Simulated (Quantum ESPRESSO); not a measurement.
# 2H-CrSe2, 1 layer: cutoff convergence, part 2 of 3

Which setting serves for 2H-CrSe2, 1 layer? The runs below step through one kind of setting.

Quantum ESPRESSO 7.5; plane-wave DFT, PBE, GBRV ultrasoft pseudopotentials.

So far. Step 2 (Ground state: ecutwfc 60 Ry, ecutrho 300 Ry): Inside the slab this potential holds the local part of the pseudopotentials, which can be repulsive at the nuclei; only its value in the vacuum has a meaning of its own. Step 3 (SCF with pw.x: ecutwfc 50 Ry, ecutrho 250 Ry): Counted from each run's own zero (the valence top), the vacuum level differs from the first run's by -0 meV.

## Step 4: Ground state: ecutwfc 40 Ry, ecutrho 200 Ry

The input, c2.in:

```
&control
  prefix = 'c2'
  outdir = './out'
  pseudo_dir = './pseudo'
  calculation = 'scf'
  tprnfor = .true.
/
&system
  ibrav = 0
  nat = 3
  ntyp = 2
  ecutwfc = 40
  ecutrho = 200
  occupations = 'smearing'
  smearing = 'fd'
  degauss = 0.004
  assume_isolated = 'esm'
  esm_bc = 'bc1'
/
&electrons
  conv_thr = 1e-07
  mixing_beta = 0.4
  electron_maxstep = 120
  mixing_mode = 'local-TF'
/
ATOMIC_SPECIES
  Se  78.9710  se_pbe_v1.uspp.F.UPF
  Cr  51.9961  cr_pbe_v1.5.uspp.F.UPF
CELL_PARAMETERS angstrom
  3.21000000000000 0.00000000000000 0.00000000000000
  -1.60500000000000 2.77994154614805 0.00000000000000
  0.00000000000000 0.00000000000000 20.26872513374863
ATOMIC_POSITIONS crystal
  Se  0.333333333333 0.666666666667 -0.080634699819
  Cr  0.000000000000 0.000000000000 0.000000000000
  Se  0.333333333333 0.666666666667 0.080634699819
K_POINTS automatic
  12 12 1 0 0 0
```

The run is started by

```sh
> OMP_NUM_THREADS=1 mpirun -n 4 pw.x -nk 4 -in c2.in > c2.out
```

Log:

```text
[banner, memory and clock lines left out]
Program PWSCF v.7.5 starts
[...]
Message from routine setup:
[...]
number of electrons       =        26.00
     number of Kohn-Sham states=           17
     kinetic-energy cutoff     =      40.0000  Ry
     charge density cutoff     =     200.0000  Ry
[...]
number of k points=    19  Fermi-Dirac smearing, width (Ry)=  0.0040
[...]
Dense  grid:    58439 G-vectors     FFT dimensions: (  27,  27, 180)
[...]
negative rho (up, down):  3.293E-03 0.000E+00
     Starting wfcs are   18 randomized atomic wfcs
[...]
negative rho (up, down):  3.155E-03 0.000E+00
[...]
estimated scf accuracy    <       0.32505881 Ry
[...]
negative rho (up, down):  3.076E-03 0.000E+00
[...]
estimated scf accuracy    <       0.28206793 Ry
[...]
negative rho (up, down):  2.912E-03 0.000E+00
[...]
estimated scf accuracy    <       0.24401948 Ry
[...]
negative rho (up, down):  3.029E-03 0.000E+00
[...]
estimated scf accuracy    <       0.04428490 Ry
[...]
negative rho (up, down):  2.941E-03 0.000E+00
[...]
estimated scf accuracy    <       0.07624604 Ry
[...]
negative rho (up, down):  2.954E-03 0.000E+00
[...]
estimated scf accuracy    <       0.02895547 Ry
[...]
negative rho (up, down):  2.889E-03 0.000E+00
[...]
estimated scf accuracy    <       0.01914771 Ry
[...]
negative rho (up, down):  2.906E-03 0.000E+00
[...]
estimated scf accuracy    <       0.01058346 Ry
[...]
negative rho (up, down):  4.231E-03 0.000E+00
[...]
estimated scf accuracy    <       0.00896230 Ry
[...]
negative rho (up, down):  5.002E-03 0.000E+00
[...]
estimated scf accuracy    <       0.00141388 Ry
[...]
negative rho (up, down):  8.982E-03 0.000E+00
[...]
estimated scf accuracy    <       0.00310020 Ry
[...]
negative rho (up, down):  7.894E-03 0.000E+00
[...]
estimated scf accuracy    <       0.00061582 Ry
[...]
negative rho (up, down):  3.988E-03 0.000E+00
[...]
estimated scf accuracy    <       0.00007543 Ry
[...]
negative rho (up, down):  3.853E-03 0.000E+00
[...]
estimated scf accuracy    <       0.00007538 Ry
[...]
negative rho (up, down):  3.343E-03 0.000E+00
[...]
estimated scf accuracy    <       0.00002200 Ry
[...]
negative rho (up, down):  3.505E-03 0.000E+00
[...]
estimated scf accuracy    <       0.00007784 Ry
[...]
negative rho (up, down):  3.480E-03 0.000E+00
[...]
estimated scf accuracy    <       0.00002052 Ry
[...]
negative rho (up, down):  3.463E-03 0.000E+00
[...]
estimated scf accuracy    <       0.00001452 Ry
[...]
negative rho (up, down):  3.482E-03 0.000E+00
[...]
estimated scf accuracy    <       0.00001404 Ry
[...]
negative rho (up, down):  3.481E-03 0.000E+00
[...]
estimated scf accuracy    <       0.00000025 Ry
[...]
negative rho (up, down):  3.488E-03 0.000E+00
[...]
estimated scf accuracy    <       0.00000166 Ry
[...]
negative rho (up, down):  3.492E-03 0.000E+00
[...]
estimated scf accuracy    <       0.00000173 Ry
[...]
negative rho (up, down):  3.484E-03 0.000E+00
[...]
estimated scf accuracy    <       0.00000079 Ry
[...]
negative rho (up, down):  3.483E-03 0.000E+00
[...]
estimated scf accuracy    <       0.00000034 Ry
[...]
negative rho (up, down):  3.481E-03 0.000E+00
[...]
estimated scf accuracy    <       0.00000028 Ry
[...]
negative rho (up, down):  3.480E-03 0.000E+00
[...]
estimated scf accuracy    <       0.00000031 Ry
[...]
negative rho (up, down):  3.479E-03 0.000E+00
[...]
estimated scf accuracy    <       0.00000027 Ry
[...]
negative rho (up, down):  3.477E-03 0.000E+00
[...]
estimated scf accuracy    <       0.00000021 Ry
[...]
negative rho (up, down):  3.476E-03 0.000E+00
[...]
the Fermi energy is    -4.7601 ev
!    total energy              =    -262.80095963 Ry
     estimated scf accuracy    <          2.2E-09 Ry
     smearing contrib. (-TS)   =      -0.00000407 Ry
     internal energy E=F+TS    =    -262.80095555 Ry
[...]
one-electron contribution =     609.15568054 Ry
     hartree contribution      =    -307.87771095 Ry
     xc contribution           =     -81.80055250 Ry
     ewald contribution        =    -482.27837264 Ry
     convergence has been achieved in  29 iterations
     negative rho (up, down):  3.476E-03 0.000E+00
[...]
Total force =     0.048635     Total SCF correction =     0.000100
[...]
```

It took 29 s on 4 MPI ranks of Intel Xeon Platinum 8488C (Sapphire Rapids), shared host; peak memory 0.52 GiB.

Read from the output:

```
free energy                                                    : -3575.5892 eV
Fermi energy                                                   : -4.760 eV
valence top, on the run's zero                                 : -5.144 eV
conduction bottom, on the run's zero                           : -4.362 eV
gap by band count                                              : 0.7819 eV
vacuum line at the lower end of the cell, over the valence top : 5.144 eV
vacuum line at the upper end of the cell, over the valence top : 5.144 eV
```

The program's own clock; routines nest. Time by routine:

| routine | wall time (s) | calls |
| --- | --- | --- |
| PWSCF | 28.21 | 1 |
| electrons | 25.57 | 1 |
| c_bands | 12.35 | 29 |
| cegterg | 10.3 | 145 |
| h_psi | 7.82 | 761 |
| vloc_psi | 6.38 | 761 |
| fftw | 5.94 | 17589 |
| mix_rho | 5.18 | 29 |
| sum_band | 4.35 | 29 |
| newd | 2.52 | 30 |
| ffts | 2.37 | 3433 |
| init_run | 2.27 | 1 |
| v_of_rho | 1.17 | 30 |
| fft | 1.08 | 399 |

Counted from each run's own zero (the valence top), the vacuum level differs from the first run's by -5 meV.

## Step 5: SCF with pw.x: ecutwfc 34 Ry, ecutrho 170 Ry

c3.in, as its differences from the input of step 4:

```diff
@@ -1,3 +1,3 @@
 &control
-  prefix = 'c2'
+  prefix = 'c3'
   outdir = './out'
@@ -11,4 +11,4 @@
   ntyp = 2
-  ecutwfc = 40
-  ecutrho = 200
+  ecutwfc = 34
+  ecutrho = 170
   occupations = 'smearing'
```

The run is started by

```sh
> OMP_NUM_THREADS=1 mpirun -n 4 pw.x -nk 4 -in c3.in > c3.out
```

Log:

```text
[banner, memory and clock lines left out]
Program PWSCF v.7.5 starts
[...]
Message from routine setup:
[...]
number of electrons       =        26.00
     number of Kohn-Sham states=           17
     kinetic-energy cutoff     =      34.0000  Ry
     charge density cutoff     =     170.0000  Ry
[...]
number of k points=    19  Fermi-Dirac smearing, width (Ry)=  0.0040
[...]
Dense  grid:    45867 G-vectors     FFT dimensions: (  25,  25, 160)
[...]
negative rho (up, down):  4.520E-03 0.000E+00
     Starting wfcs are   18 randomized atomic wfcs
[...]
negative rho (up, down):  4.425E-03 0.000E+00
[...]
estimated scf accuracy    <       0.35990096 Ry
[...]
negative rho (up, down):  4.199E-03 0.000E+00
[...]
estimated scf accuracy    <       0.29572238 Ry
[...]
negative rho (up, down):  3.931E-03 0.000E+00
[...]
estimated scf accuracy    <       0.24516343 Ry
[...]
negative rho (up, down):  4.095E-03 0.000E+00
[...]
estimated scf accuracy    <       0.03360358 Ry
[...]
negative rho (up, down):  3.967E-03 0.000E+00
[...]
estimated scf accuracy    <       0.04334787 Ry
[...]
negative rho (up, down):  3.937E-03 0.000E+00
[...]
estimated scf accuracy    <       0.00956071 Ry
[...]
negative rho (up, down):  3.856E-03 0.000E+00
[...]
estimated scf accuracy    <       0.00827313 Ry
[...]
negative rho (up, down):  4.128E-03 0.000E+00
[...]
estimated scf accuracy    <       0.00625758 Ry
[...]
negative rho (up, down):  6.562E-03 0.000E+00
[...]
estimated scf accuracy    <       0.00323358 Ry
[...]
negative rho (up, down):  5.888E-03 0.000E+00
[...]
estimated scf accuracy    <       0.00066034 Ry
[...]
negative rho (up, down):  8.396E-03 0.000E+00
[...]
estimated scf accuracy    <       0.00217840 Ry
[...]
negative rho (up, down):  6.626E-03 0.000E+00
[...]
estimated scf accuracy    <       0.00115640 Ry
[...]
negative rho (up, down):  5.527E-03 0.000E+00
[...]
estimated scf accuracy    <       0.00006586 Ry
[...]
negative rho (up, down):  5.415E-03 0.000E+00
[...]
estimated scf accuracy    <       0.00004682 Ry
[...]
negative rho (up, down):  5.043E-03 0.000E+00
[...]
estimated scf accuracy    <       0.00002592 Ry
[...]
negative rho (up, down):  5.034E-03 0.000E+00
[...]
estimated scf accuracy    <       0.00005264 Ry
[...]
negative rho (up, down):  5.036E-03 0.000E+00
[...]
estimated scf accuracy    <       0.00001447 Ry
[...]
negative rho (up, down):  5.013E-03 0.000E+00
[...]
estimated scf accuracy    <       0.00000462 Ry
[...]
negative rho (up, down):  5.021E-03 0.000E+00
[...]
estimated scf accuracy    <       0.00000203 Ry
[...]
negative rho (up, down):  5.022E-03 0.000E+00
[...]
estimated scf accuracy    <       0.00000132 Ry
[...]
negative rho (up, down):  5.017E-03 0.000E+00
[...]
estimated scf accuracy    <       0.00000049 Ry
[...]
negative rho (up, down):  5.018E-03 0.000E+00
[...]
the Fermi energy is    -4.7622 ev
!    total energy              =    -262.79946511 Ry
     estimated scf accuracy    <       0.00000003 Ry
     smearing contrib. (-TS)   =      -0.00000409 Ry
     internal energy E=F+TS    =    -262.79946102 Ry
[...]
one-electron contribution =     609.15863998 Ry
     hartree contribution      =    -307.87757740 Ry
     xc contribution           =     -81.80215096 Ry
     ewald contribution        =    -482.27837264 Ry
     convergence has been achieved in  22 iterations
     negative rho (up, down):  5.018E-03 0.000E+00
[...]
Total force =     0.048425     Total SCF correction =     0.000516
[...]
```

Wall time 19 s (4 MPI ranks); peak memory 0.44 GiB.

Read from the output:

* free energy: -3575.5689 eV
* Fermi energy: -4.762 eV
* valence top, on the run's zero: -5.146 eV
* conduction bottom, on the run's zero: -4.365 eV
* gap by band count: 0.7813 eV
* vacuum line at the lower end of the cell, over the valence top: 5.146 eV
* vacuum line at the upper end of the cell, over the valence top: 5.146 eV

The program's own clock; routines nest. Time by routine:

| routine | wall time (s) | calls |
| --- | --- | --- |
| PWSCF | 17.98 | 1 |
| electrons | 15.44 | 1 |
| c_bands | 8.53 | 22 |
| cegterg | 7.44 | 110 |
| h_psi | 6.18 | 610 |
| fftw | 5.37 | 13202 |
| vloc_psi | 5.32 | 610 |
| mix_rho | 3.39 | 22 |
| init_run | 2.26 | 1 |
| ffts | 2.17 | 2628 |
| sum_band | 2.09 | 22 |
| hinit0 | 0.92 | 1 |
| newd | 0.85 | 23 |
| potinit | 0.72 | 1 |

Counted from each run's own zero (the valence top), the vacuum level differs from the first run's by -3 meV.

## Step 6: Ground state: ecutwfc 28 Ry, ecutrho 140 Ry

c4.in, as its differences from the input of step 5:

```diff
@@ -1,3 +1,3 @@
 &control
-  prefix = 'c3'
+  prefix = 'c4'
   outdir = './out'
@@ -11,4 +11,4 @@
   ntyp = 2
-  ecutwfc = 34
-  ecutrho = 170
+  ecutwfc = 28
+  ecutrho = 140
   occupations = 'smearing'
```

The run is started by

```sh
> OMP_NUM_THREADS=1 mpirun -n 4 pw.x -nk 4 -in c4.in > c4.out
```

Log:

```text
[banner, memory and clock lines left out]
Program PWSCF v.7.5 starts
[...]
Message from routine setup:
[...]
number of electrons       =        26.00
     number of Kohn-Sham states=           17
     kinetic-energy cutoff     =      28.0000  Ry
     charge density cutoff     =     140.0000  Ry
[...]
number of k points=    19  Fermi-Dirac smearing, width (Ry)=  0.0040
[...]
Dense  grid:    34249 G-vectors     FFT dimensions: (  24,  24, 150)
[...]
negative rho (up, down):  9.954E-03 0.000E+00
     Starting wfcs are   18 randomized atomic wfcs
[...]
negative rho (up, down):  9.256E-03 0.000E+00
[...]
estimated scf accuracy    <       0.39249716 Ry
[...]
negative rho (up, down):  8.194E-03 0.000E+00
[...]
estimated scf accuracy    <       0.30020655 Ry
[...]
negative rho (up, down):  5.615E-03 0.000E+00
[...]
estimated scf accuracy    <       0.25042553 Ry
[...]
negative rho (up, down):  5.409E-03 0.000E+00
[...]
estimated scf accuracy    <       0.02824603 Ry
[...]
negative rho (up, down):  5.251E-03 0.000E+00
[...]
estimated scf accuracy    <       0.02182927 Ry
[...]
negative rho (up, down):  4.956E-03 0.000E+00
[...]
estimated scf accuracy    <       0.01147270 Ry
[...]
negative rho (up, down):  4.763E-03 0.000E+00
[...]
estimated scf accuracy    <       0.00954289 Ry
[...]
negative rho (up, down):  5.965E-03 0.000E+00
[...]
estimated scf accuracy    <       0.01422742 Ry
[...]
negative rho (up, down):  8.789E-03 0.000E+00
[...]
estimated scf accuracy    <       0.00990887 Ry
[...]
negative rho (up, down):  1.011E-02 0.000E+00
[...]
estimated scf accuracy    <       0.00665473 Ry
[...]
negative rho (up, down):  1.567E-02 0.000E+00
[...]
estimated scf accuracy    <       0.00235466 Ry
[...]
negative rho (up, down):  1.386E-02 0.000E+00
[...]
estimated scf accuracy    <       0.00695741 Ry
[...]
negative rho (up, down):  1.094E-02 0.000E+00
[...]
estimated scf accuracy    <       0.00472822 Ry
[...]
negative rho (up, down):  1.108E-02 0.000E+00
[...]
estimated scf accuracy    <       0.00088654 Ry
[...]
negative rho (up, down):  1.081E-02 0.000E+00
[...]
estimated scf accuracy    <       0.00009513 Ry
[...]
negative rho (up, down):  9.967E-03 0.000E+00
[...]
estimated scf accuracy    <       0.00008263 Ry
[...]
negative rho (up, down):  9.802E-03 0.000E+00
[...]
estimated scf accuracy    <       0.00000618 Ry
[...]
negative rho (up, down):  9.811E-03 0.000E+00
[...]
estimated scf accuracy    <       0.00000722 Ry
[...]
negative rho (up, down):  9.778E-03 0.000E+00
[...]
estimated scf accuracy    <       0.00000443 Ry
[...]
negative rho (up, down):  9.777E-03 0.000E+00
[...]
estimated scf accuracy    <       0.00000184 Ry
[...]
negative rho (up, down):  9.765E-03 0.000E+00
[...]
estimated scf accuracy    <       0.00000152 Ry
[...]
negative rho (up, down):  9.752E-03 0.000E+00
[...]
estimated scf accuracy    <       0.00000038 Ry
[...]
negative rho (up, down):  9.748E-03 0.000E+00
[...]
estimated scf accuracy    <       0.00000042 Ry
[...]
negative rho (up, down):  9.739E-03 0.000E+00
[...]
estimated scf accuracy    <       0.00000017 Ry
[...]
negative rho (up, down):  9.726E-03 0.000E+00
[...]
estimated scf accuracy    <       0.00000014 Ry
[...]
negative rho (up, down):  9.723E-03 0.000E+00
[...]
the Fermi energy is    -4.7759 ev
!    total energy              =    -262.76696289 Ry
     estimated scf accuracy    <          9.6E-09 Ry
     smearing contrib. (-TS)   =      -0.00000435 Ry
     internal energy E=F+TS    =    -262.76695854 Ry
[...]
one-electron contribution =     609.25662446 Ry
     hartree contribution      =    -307.94990999 Ry
     xc contribution           =     -81.79530036 Ry
     ewald contribution        =    -482.27837264 Ry
     convergence has been achieved in  26 iterations
     negative rho (up, down):  9.723E-03 0.000E+00
[...]
Total force =     0.047620     Total SCF correction =     0.000149
[...]
```

Elapsed: 16 s, on 4 MPI ranks; peak memory 0.39 GiB; 64 s of CPU time.

Read from the output:

```
free energy                                                    : -3575.1267 eV
Fermi energy                                                   : -4.776 eV
valence top, on the run's zero                                 : -5.158 eV
conduction bottom, on the run's zero                           : -4.382 eV
gap by band count                                              : 0.7762 eV
vacuum line at the lower end of the cell, over the valence top : 5.158 eV
vacuum line at the upper end of the cell, over the valence top : 5.158 eV
```

The program's own clock; routines nest. Time by routine:

| routine | wall time (s) | calls |
| --- | --- | --- |
| PWSCF | 15.47 | 1 |
| electrons | 14.02 | 1 |
| c_bands | 7.59 | 26 |
| cegterg | 6.64 | 130 |
| h_psi | 5.43 | 609 |
| fftw | 4.85 | 14980 |
| vloc_psi | 4.74 | 609 |
| mix_rho | 3.13 | 26 |
| sum_band | 1.93 | 26 |
| ffts | 1.81 | 2856 |
| init_run | 1.15 | 1 |
| newd | 0.75 | 27 |
| hinit0 | 0.67 | 1 |
| v_of_rho | 0.62 | 27 |

Counted from each run's own zero (the valence top), the vacuum level differs from the first run's by +9 meV.

## Step 7: Self-consistent run: ecutwfc 22 Ry, ecutrho 110 Ry

c5.in, as its differences from the input of step 6:

```diff
@@ -1,3 +1,3 @@
 &control
-  prefix = 'c4'
+  prefix = 'c5'
   outdir = './out'
@@ -11,4 +11,4 @@
   ntyp = 2
-  ecutwfc = 28
-  ecutrho = 140
+  ecutwfc = 22
+  ecutrho = 110
   occupations = 'smearing'
```

The run is started by

```sh
> OMP_NUM_THREADS=1 mpirun -n 4 pw.x -nk 4 -in c5.in > c5.out
```

Log:

```text
[banner, memory and clock lines left out]
Program PWSCF v.7.5 starts
[...]
Message from routine setup:
[...]
number of electrons       =        26.00
     number of Kohn-Sham states=           17
     kinetic-energy cutoff     =      22.0000  Ry
     charge density cutoff     =     110.0000  Ry
[...]
number of k points=    19  Fermi-Dirac smearing, width (Ry)=  0.0040
[...]
Dense  grid:    23773 G-vectors     FFT dimensions: (  24,  24, 128)
[...]
negative rho (up, down):  5.952E-02 0.000E+00
     Starting wfcs are   18 randomized atomic wfcs
[...]
negative rho (up, down):  5.614E-02 0.000E+00
[...]
estimated scf accuracy    <       0.88073498 Ry
[...]
negative rho (up, down):  5.279E-02 0.000E+00
[...]
estimated scf accuracy    <       0.27865780 Ry
[...]
negative rho (up, down):  4.303E-02 0.000E+00
[...]
estimated scf accuracy    <       0.20580966 Ry
[...]
negative rho (up, down):  4.109E-02 0.000E+00
[...]
estimated scf accuracy    <       0.02728976 Ry
[...]
negative rho (up, down):  4.106E-02 0.000E+00
[...]
estimated scf accuracy    <       0.06079004 Ry
[...]
negative rho (up, down):  4.046E-02 0.000E+00
[...]
estimated scf accuracy    <       0.04899101 Ry
[...]
negative rho (up, down):  3.882E-02 0.000E+00
[...]
estimated scf accuracy    <       0.06475158 Ry
[...]
negative rho (up, down):  3.977E-02 0.000E+00
[...]
estimated scf accuracy    <       0.01181512 Ry
[...]
negative rho (up, down):  5.048E-02 0.000E+00
[...]
estimated scf accuracy    <       0.00371938 Ry
[...]
negative rho (up, down):  5.428E-02 0.000E+00
[...]
estimated scf accuracy    <       0.00819854 Ry
[...]
negative rho (up, down):  6.091E-02 0.000E+00
[...]
estimated scf accuracy    <       0.00420812 Ry
[...]
negative rho (up, down):  5.989E-02 0.000E+00
[...]
estimated scf accuracy    <       0.00277095 Ry
[...]
negative rho (up, down):  5.810E-02 0.000E+00
[...]
estimated scf accuracy    <       0.00145571 Ry
[...]
negative rho (up, down):  5.777E-02 0.000E+00
[...]
estimated scf accuracy    <       0.00109558 Ry
[...]
negative rho (up, down):  5.755E-02 0.000E+00
[...]
estimated scf accuracy    <       0.00017256 Ry
[...]
negative rho (up, down):  5.746E-02 0.000E+00
[...]
estimated scf accuracy    <       0.00005919 Ry
[...]
negative rho (up, down):  5.712E-02 0.000E+00
[...]
estimated scf accuracy    <       0.00001518 Ry
[...]
negative rho (up, down):  5.704E-02 0.000E+00
[...]
estimated scf accuracy    <       0.00000891 Ry
[...]
negative rho (up, down):  5.701E-02 0.000E+00
[...]
estimated scf accuracy    <       0.00000037 Ry
[...]
negative rho (up, down):  5.698E-02 0.000E+00
[...]
estimated scf accuracy    <       0.00000053 Ry
[...]
negative rho (up, down):  5.696E-02 0.000E+00
[...]
the Fermi energy is    -4.8495 ev
!    total energy              =    -262.43711252 Ry
     estimated scf accuracy    <       0.00000006 Ry
     smearing contrib. (-TS)   =      -0.00000505 Ry
     internal energy E=F+TS    =    -262.43710747 Ry
[...]
one-electron contribution =     610.20843581 Ry
     hartree contribution      =    -308.67197824 Ry
     xc contribution           =     -81.69519240 Ry
     ewald contribution        =    -482.27837264 Ry
     convergence has been achieved in  21 iterations
     negative rho (up, down):  5.696E-02 0.000E+00
[...]
Total force =     0.038745     Total SCF correction =     0.000459
[...]
```

Run time: 8.6 s. Hardware: 4 MPI ranks; peak memory 0.33 GiB.

This step gave:

- free energy: -3570.6388 eV
- Fermi energy: -4.849 eV
- valence top, on the run's zero: -5.211 eV
- conduction bottom, on the run's zero: -4.484 eV
- gap by band count: 0.7269 eV
- vacuum line at the lower end of the cell, over the valence top: 5.211 eV
- vacuum line at the upper end of the cell, over the valence top: 5.211 eV

The program's own clock; routines nest. Time by routine:

| routine | wall time (s) | calls |
| --- | --- | --- |
| PWSCF | 7.97 | 1 |
| electrons | 5.8 | 1 |
| c_bands | 3.05 | 21 |
| cegterg | 2.62 | 105 |
| h_psi | 2.26 | 485 |
| vloc_psi | 1.88 | 485 |
| init_run | 1.87 | 1 |
| fftw | 1.79 | 11589 |
| mix_rho | 1.05 | 21 |
| ffts | 1.01 | 1911 |
| sum_band | 0.89 | 21 |
| hinit0 | 0.71 | 1 |
| potinit | 0.65 | 1 |
| interpolate | 0.63 | 22 |

Counted from each run's own zero (the valence top), the vacuum level differs from the first run's by +62 meV.

(Part 2 of 3 ends here.)

[Logs are printed without paths, hosts, clocks, repeated set-up lines and the standing remarks that a program may print on its own settings, such as how far it seeks lower states.]

[Hosts, paths, dates, database ids (printed as entryN), source tags and the programs' standing remarks are cut or masked in the printed files.]

[Maps of the electrostatic potential energy from the unnamed code leave out the sawtooth potential of an applied field or a dipole correction, so their vacuum need not be flat; planar profiles and work functions include it.]
